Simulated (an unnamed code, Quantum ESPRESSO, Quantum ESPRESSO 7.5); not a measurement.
# vacuum gap of 6.0 Å between two Na(110) faces: ballistic transmission

Aim: the zero-bias transmission with pwcond for this junction: vacuum gap of 6.0 Å between two Na(110) faces.

Method: plane-wave DFT, LDA, GBRV ultrasoft pseudopotentials (cross-check by the unnamed code with PAW datasets), in Quantum ESPRESSO 7.5.

### 1. The structure

The cell holds 12 atoms: 12 Na. Its edges and angles: a = 4.200 Å, b = 3.637 Å, c = 38.668 Å, α = 90.0°, β = 90.0°, γ = 54.7°. It derives from Na. Regions: left lead, 6 atoms (6 Na); right lead, 6 atoms (6 Na). The structure is stacked along c, and the current runs across the ab planes.

### 2. Self-consistent run

One periodic cell holds a stretch of lead, the junction and more lead; the atoms stay as built.

File scf.in:

```
&control
  prefix = 'scf'
  outdir = './out'
  pseudo_dir = './pseudo'
  calculation = 'scf'
  tprnfor = .true.
/
&system
  ibrav = 0
  nat = 12
  ntyp = 1
  ecutwfc = 40
  ecutrho = 200
  occupations = 'smearing'
  smearing = 'mv'
  degauss = 0.01
/
&electrons
  conv_thr = 1e-07
  mixing_beta = 0.25
  electron_maxstep = 120
  mixing_mode = 'local-TF'
/
ATOMIC_SPECIES
  Na  22.9898  na_lda_v1.5.uspp.F.UPF
CELL_PARAMETERS angstrom
  4.20000000000000 0.00000000000000 0.00000000000000
  2.10000000000000 2.96984848098350 0.00000000000000
  0.00000000000000 0.00000000000000 38.66833329081850
ATOMIC_POSITIONS crystal
  Na  0.000000000000 0.000000000000 0.000000000000
  Na  0.500000000000 0.000000000000 0.076803115838
  Na  0.000000000000 0.000000000000 0.153606231675
  Na  0.500000000000 0.000000000000 0.230409347513
  Na  0.000000000000 0.000000000000 0.307212463351
  Na  0.500000000000 0.000000000000 0.384015579188
  Na  0.000000000000 0.000000000000 0.539181304974
  Na  0.500000000000 0.000000000000 0.615984420812
  Na  0.000000000000 0.000000000000 0.692787536649
  Na  0.500000000000 0.000000000000 0.769590652487
  Na  0.000000000000 0.000000000000 0.846393768325
  Na  0.500000000000 0.000000000000 0.923196884162
K_POINTS automatic
  7 8 1 0 0 0
```

Run with:

```sh
OMP_NUM_THREADS=1 mpirun -n 2 pw.x -nk 2 -in scf.in > scf.out
```

The log of the run:

```text
Program PWSCF v.7.5 starts
[citation notice left out]

     Parallel version (MPI & OpenMP), running on       2 processor cores
     Number of MPI processes:                 2
     Threads/MPI process:                     1

     MPI processes distributed on     1 nodes
[...]
Current dimensions of program PWSCF are:
     Max number of different atomic species (ntypx) = 10
     Max number of k-points (npk) =  40000
     Max angular momentum in pseudopotentials (lmaxx) =  4
     Message from routine setup:
     using ibrav=0 with symmetry is DISCOURAGED, use correct ibrav instead

     K-points division:     npool     =       2
     Subspace diagonalization in iterative solution of the eigenvalue problem:
     a serial algorithm will be used

     G-vector sticks info
     --------------------
     sticks:   dense  smooth     PW     G-vecs:    dense   smooth      PW
     Sum         709     561    181               155621   111139   20343

     Using Slab Decomposition

     bravais-lattice index     =            0
     lattice parameter (alat)  =       7.9368  a.u.
     unit-cell volume          =    3254.8849 (a.u.)^3
     number of atoms/cell      =           12
     number of atomic types    =            1
     number of electrons       =       108.00
     number of Kohn-Sham states=           65
     kinetic-energy cutoff     =      40.0000  Ry
     charge density cutoff     =     200.0000  Ry
     scf convergence threshold =      1.0E-07
     mixing beta               =       0.2500
     number of iterations used =            8  local-TF  mixing
     Exchange-correlation=  SLA  PZ   NOGX NOGC
                           (   1   1   0   0   0   0   0)

     celldm(1)=   7.936850  celldm(2)=   0.000000  celldm(3)=   0.000000
     celldm(4)=   0.000000  celldm(5)=   0.000000  celldm(6)=   0.000000

     crystal axes: (cart. coord. in units of alat)
               a(1) = (   1.000000   0.000000   0.000000 )
               a(2) = (   0.500000   0.707107   0.000000 )
               a(3) = (   0.000000   0.000000   9.206746 )

     reciprocal axes: (cart. coord. in units 2 pi/alat)
               b(1) = (  1.000000 -0.707107  0.000000 )
               b(2) = (  0.000000  1.414214  0.000000 )
               b(3) = (  0.000000  0.000000  0.108616 )

     PseudoPot. # 1 for Na read from file:
     ./pseudo/na_lda_v1.5.uspp.F.UPF
     Pseudo is Ultrasoft, Zval =  9.0
     Generated by new atomic code, or converted to UPF format
     Using radial grid of  819 points,  5 beta functions with:
                l(1) =   0
                l(2) =   0
                l(3) =   1
                l(4) =   1
                l(5) =   2
     Q(r) pseudized with  8 coefficients,  rinner =    1.250   1.250   1.250
                                                       1.250   1.250

     atomic species   valence    mass     pseudopotential
     Na                9.00    22.98980     Na( 1.00)

      4 Sym. Ops. (no inversion) found

   Cartesian axes

     site n.     atom                  positions (alat units)
         1        Na     tau(   1) = (   0.0000000   0.0000000   0.0000000  )
         2        Na     tau(   2) = (   0.5000000   0.0000000   0.7071068  )
         3        Na     tau(   3) = (   0.0000000   0.0000000   1.4142136  )
         4        Na     tau(   4) = (   0.5000000   0.0000000   2.1213203  )
         5        Na     tau(   5) = (   0.0000000   0.0000000   2.8284271  )
         6        Na     tau(   6) = (   0.5000000   0.0000000   3.5355339  )
         7        Na     tau(   7) = (   0.0000000   0.0000000   4.9641053  )
         8        Na     tau(   8) = (   0.5000000   0.0000000   5.6712121  )
         9        Na     tau(   9) = (   0.0000000   0.0000000   6.3783189  )
        10        Na     tau(  10) = (   0.5000000   0.0000000   7.0854257  )
        11        Na     tau(  11) = (   0.0000000   0.0000000   7.7925325  )
        12        Na     tau(  12) = (   0.5000000   0.0000000   8.4996392  )

     number of k points=    29  Marzari-Vanderbilt smearing, width (Ry)=  0.0100
                       cart. coord. in units 2pi/alat
        k(    1) = (   0.0000000   0.0000000   0.0000000), wk =   0.0357143
        k(    2) = (   0.0000000   0.1767767   0.0000000), wk =   0.0714286
        k(    3) = (   0.0000000   0.3535534   0.0000000), wk =   0.0714286
        k(    4) = (   0.0000000   0.5303301   0.0000000), wk =   0.0714286
        k(    5) = (   0.0000000  -0.7071068   0.0000000), wk =   0.0357143
        k(    6) = (   0.1428571  -0.1010153   0.0000000), wk =   0.0714286
        k(    7) = (   0.1428571   0.0757614   0.0000000), wk =   0.0714286
        k(    8) = (   0.1428571   0.2525381   0.0000000), wk =   0.0714286
        k(    9) = (   0.1428571   0.4293148   0.0000000), wk =   0.0714286
        k(   10) = (   0.1428571  -0.8081220   0.0000000), wk =   0.0714286
[...]
k(   29) = (   0.4285714  -0.4798225   0.0000000), wk =   0.0714286

     Dense  grid:   155621 G-vectors     FFT dimensions: (  36,  32, 360)

     Smooth grid:   111139 G-vectors     FFT dimensions: (  32,  27, 300)

     Estimated max dynamical RAM per process >     514.85 MB

     Estimated total dynamical RAM >     991.70 MB

     Initial potential from superposition of free atoms

     starting charge     107.9338, renormalised to     108.0000
     Starting wfcs are   60 randomized atomic wfcs +    5 random wfcs

     total cpu time spent up to now is       16.7 secs

     per-process dynamical memory:   345.1 Mb

     Self-consistent Calculation

     iteration #  1     ecut=    40.00 Ry     beta= 0.25
     Davidson diagonalization with overlap
     ethr =  1.00E-02,  avg # of iterations =  5.4

     Threshold (ethr) on eigenvalues was too large:
     Diagonalizing with lowered threshold

     Davidson diagonalization with overlap
     ethr =  2.71E-04,  avg # of iterations =  5.3

     total cpu time spent up to now is      128.5 secs

     total energy              =   -1141.53880776 Ry
     estimated scf accuracy    <       0.30080996 Ry

     iteration #  2     ecut=    40.00 Ry     beta= 0.25
[...]
total energy              =   -1141.52111898 Ry
     estimated scf accuracy    <       0.21447389 Ry

     iteration #  3     ecut=    40.00 Ry     beta= 0.25
[...]
total energy              =   -1141.52919815 Ry
     estimated scf accuracy    <       0.00491784 Ry

     iteration #  4     ecut=    40.00 Ry     beta= 0.25
[...]
total energy              =   -1141.52920661 Ry
     estimated scf accuracy    <       0.00578853 Ry

     iteration #  5     ecut=    40.00 Ry     beta= 0.25
[...]
total energy              =   -1141.52933011 Ry
     estimated scf accuracy    <       0.00035867 Ry

     iteration #  6     ecut=    40.00 Ry     beta= 0.25
[...]
total energy              =   -1141.52930665 Ry
     estimated scf accuracy    <       0.00022851 Ry

     iteration #  7     ecut=    40.00 Ry     beta= 0.25
[...]
total energy              =   -1141.52932008 Ry
     estimated scf accuracy    <       0.00000392 Ry

     iteration #  8     ecut=    40.00 Ry     beta= 0.25
[...]
total energy              =   -1141.52932038 Ry
     estimated scf accuracy    <       0.00000330 Ry

     iteration #  9     ecut=    40.00 Ry     beta= 0.25
[...]
total energy              =   -1141.52932035 Ry
     estimated scf accuracy    <       0.00000068 Ry

     iteration # 10     ecut=    40.00 Ry     beta= 0.25
[...]
total energy              =   -1141.52932049 Ry
     estimated scf accuracy    <       0.00000101 Ry

     iteration # 11     ecut=    40.00 Ry     beta= 0.25
[...]
End of self-consistent calculation

          k = 0.0000 0.0000 0.0000 ( 13783 PWs)   bands (ev):

   -51.5875 -51.5875 -51.3877 -51.3877 -51.3819 -51.3819 -51.3683 -51.3672
   -51.3573 -51.3573 -51.3500 -51.3500 -24.0922 -24.0922 -24.0720 -24.0720
   -24.0701 -24.0701 -23.8954 -23.8952 -23.8849 -23.8848 -23.8818 -23.8798
   -23.8798 -23.8741 -23.8741 -23.8733 -23.8733 -23.8690 -23.8680 -23.8680
   -23.8631 -23.8573 -23.8566 -23.8535 -23.8534 -23.8520 -23.8486 -23.8483
   -23.8471 -23.8468 -23.8423 -23.8422 -23.8407 -23.8407 -23.8355 -23.8355
    -2.1607  -2.0800  -1.9498  -1.7585  -1.5380  -1.2142  -0.9135  -0.4618
    -0.1181   0.4988   0.8089   1.6818   1.7229   2.9270   3.1241   4.3983
     4.4724

          k = 0.0000 0.1768 0.0000 ( 13783 PWs)   bands (ev):

   -51.5872 -51.5872 -51.3874 -51.3874 -51.3816 -51.3816 -51.3680 -51.3669
   -51.3570 -51.3570 -51.3498 -51.3498 -24.0915 -24.0915 -24.0747 -24.0747
   -24.0739 -24.0739 -23.8943 -23.8941 -23.8841 -23.8840 -23.8818 -23.8818
   -23.8808 -23.8781 -23.8780 -23.8761 -23.8761 -23.8727 -23.8727 -23.8684
   -23.8651 -23.8592 -23.8591 -23.8575 -23.8555 -23.8517 -23.8491 -23.8487
   -23.8482 -23.8480 -23.8468 -23.8467 -23.8426 -23.8426 -23.8401 -23.8401
    -1.8862  -1.8058  -1.6762  -1.4859  -1.2664  -0.9440  -0.6446  -0.1947
     0.1476   0.7621   1.0698   1.9430   1.9709   3.1817   3.3819   4.6439
     4.7200

          k = 0.0000 0.3536 0.0000 ( 13819 PWs)   bands (ev):

   -51.5865 -51.5865 -51.3867 -51.3867 -51.3810 -51.3809 -51.3672 -51.3663
   -51.3563 -51.3563 -51.3491 -51.3491 -24.0897 -24.0897 -24.0857 -24.0857
   -24.0786 -24.0786 -23.8916 -23.8915 -23.8894 -23.8893 -23.8865 -23.8865
   -23.8840 -23.8840 -23.8819 -23.8819 -23.8808 -23.8808 -23.8780 -23.8708
   -23.8700 -23.8696 -23.8649 -23.8638 -23.8577 -23.8577 -23.8547 -23.8537
   -23.8532 -23.8513 -23.8511 -23.8508 -23.8473 -23.8473 -23.8472 -23.8471
    -1.0709  -0.9917  -0.8638  -0.6761  -0.4594  -0.1413   0.1547   0.5988
     0.9372   1.5440   1.8464   2.7157   2.7159   3.9321   4.1382   5.3551
     5.4382

          k = 0.0000 0.5303 0.0000 ( 13930 PWs)   bands (ev):

   -51.5859 -51.5858 -51.3860 -51.3860 -51.3803 -51.3803 -51.3665 -51.3656
   -51.3556 -51.3556 -51.3484 -51.3484 -24.0967 -24.0967 -24.0879 -24.0879
   -24.0832 -24.0832 -23.9005 -23.9005 -23.8950 -23.8950 -23.8912 -23.8912
   -23.8890 -23.8889 -23.8855 -23.8855 -23.8829 -23.8800 -23.8800 -23.8789
   -23.8751 -23.8748 -23.8686 -23.8684 -23.8684 -23.8641 -23.8620 -23.8620
   -23.8582 -23.8577 -23.8538 -23.8519 -23.8519 -23.8506 -23.8462 -23.8462
     0.2611   0.3385   0.4636   0.6468   0.8592   1.1699   1.4608   1.8939
     2.2278   2.8179   3.1182   3.9588   3.9618   4.4014   4.4744   4.5924
     4.7632

          k = 0.0000-0.7071 0.0000 ( 13904 PWs)   bands (ev):

   -51.5856 -51.5856 -51.3857 -51.3857 -51.3800 -51.3800 -51.3662 -51.3653
   -51.3553 -51.3553 -51.3481 -51.3481 -24.1012 -24.1012 -24.0872 -24.0872
   -24.0851 -24.0851 -23.9051 -23.9051 -23.8996 -23.8996 -23.8932 -23.8932
   -23.8879 -23.8878 -23.8878 -23.8874 -23.8874 -23.8831 -23.8791 -23.8791
   -23.8769 -23.8737 -23.8731 -23.8729 -23.8704 -23.8666 -23.8666 -23.8636
   -23.8602 -23.8596 -23.8538 -23.8538 -23.8535 -23.8504 -23.8458 -23.8458
     1.8978   1.9685   2.0841   2.2525   2.3016   2.3822   2.4523   2.5122
     2.7013   2.7417   2.9173   3.0244   3.2316   3.4293   3.5158   3.7728
     3.9425

          k = 0.1429-0.1010 0.0000 ( 13834 PWs)   bands (ev):

   -51.5873 -51.5873 -51.3875 -51.3875 -51.3817 -51.3817 -51.3680 -51.3670
   -51.3571 -51.3571 -51.3498 -51.3498 -24.0917 -24.0916 -24.0761 -24.0761
   -24.0711 -24.0711 -23.8941 -23.8940 -23.8850 -23.8849 -23.8830 -23.8828
   -23.8803 -23.8774 -23.8774 -23.8753 -23.8753 -23.8707 -23.8700 -23.8700
   -23.8633 -23.8626 -23.8558 -23.8557 -23.8538 -23.8532 -23.8503 -23.8492
   -23.8483 -23.8482 -23.8441 -23.8440 -23.8437 -23.8437 -23.8374 -23.8374
    -1.8917  -1.8114  -1.6818  -1.4914  -1.2719  -0.9495  -0.6501  -0.2002
     0.1421   0.7565   1.0642   1.9366   1.9655   3.1729   3.3724   4.6288
     4.7064

[...]
the Fermi energy is     1.1212 ev

!    total energy              =   -1141.52932056 Ry
     estimated scf accuracy    <       0.00000002 Ry
     smearing contrib. (-TS)   =      -0.00064329 Ry
     internal energy E=F+TS    =   -1141.52867728 Ry

     The total energy is F=E-TS. E is the sum of the following terms:
     one-electron contribution =   -1326.96786873 Ry
     hartree contribution      =     664.46451227 Ry
     xc contribution           =    -166.75951773 Ry
     ewald contribution        =    -312.26580309 Ry

     convergence has been achieved in  11 iterations

     Forces acting on atoms (cartesian axes, Ry/au):

     atom    1 type  1   force =     0.00000000    0.00000000   -0.00069480
     atom    2 type  1   force =     0.00000000    0.00000000    0.00004496
     atom    3 type  1   force =     0.00000000    0.00000000    0.00021174
     atom    4 type  1   force =     0.00000000    0.00000000    0.00024057
     atom    5 type  1   force =     0.00000000    0.00000000    0.00036000
     atom    6 type  1   force =     0.00000000    0.00000000   -0.00089984
     atom    7 type  1   force =     0.00000000    0.00000000    0.00090925
     atom    8 type  1   force =     0.00000000    0.00000000   -0.00037309
     atom    9 type  1   force =     0.00000000    0.00000000   -0.00023643
     atom   10 type  1   force =     0.00000000    0.00000000   -0.00020298
     atom   11 type  1   force =     0.00000000    0.00000000   -0.00005971
     atom   12 type  1   force =     0.00000000    0.00000000    0.00070034

     Total force =     0.001756     Total SCF correction =     0.000325
     SCF correction compared to forces is large: reduce conv_thr to get better values

[...]
=------------------------------------------------------------------------------=
   JOB DONE.
=------------------------------------------------------------------------------=
```

Wall time 12 min (2 MPI ranks of Arm Neoverse N1, shared host); peak memory 0.99 GiB.

Numbers from this step:

* free energy: -15531.2976 eV
* Fermi energy: 1.121 eV

The program's own clock; routines nest. Time by routine:

| routine | wall time (s) | calls |
| --- | --- | --- |
| PWSCF | 703 | 1 |
| electrons | 679.5 | 1 |
| c_bands | 575.1 | 12 |
| cegterg | 537.4 | 180 |
| h_psi | 402 | 719 |
| fftw | 362.8 | 65946 |
| vloc_psi | 324.2 | 719 |
| sum_band | 95.25 | 12 |
| calbec | 58.32 | 959 |
| h_psi:calbec | 37.49 | 719 |
| add_vuspsi | 37.38 | 719 |
| s_psi | 37.18 | 719 |
| init_run | 16.65 | 1 |
| wfcinit | 15.92 | 1 |

The run needed 11 iterations to bring the estimated error under 1e-07 Ry; the largest force on any atom, held or free, is 0.02 eV/Å.

[end of part 1 of 4]

[Logs are printed without paths, hosts, clocks, repeated set-up lines and the standing remarks that a program may print on its own settings, such as how far it seeks lower states.]

[Hosts, paths, dates, database ids (printed as entryN), source tags and the programs' standing remarks are cut or masked in the printed files.]

[Maps of the electrostatic potential energy from the unnamed code leave out the sawtooth potential of an applied field or a dipole correction, so their vacuum need not be flat; planar profiles and work functions include it.]
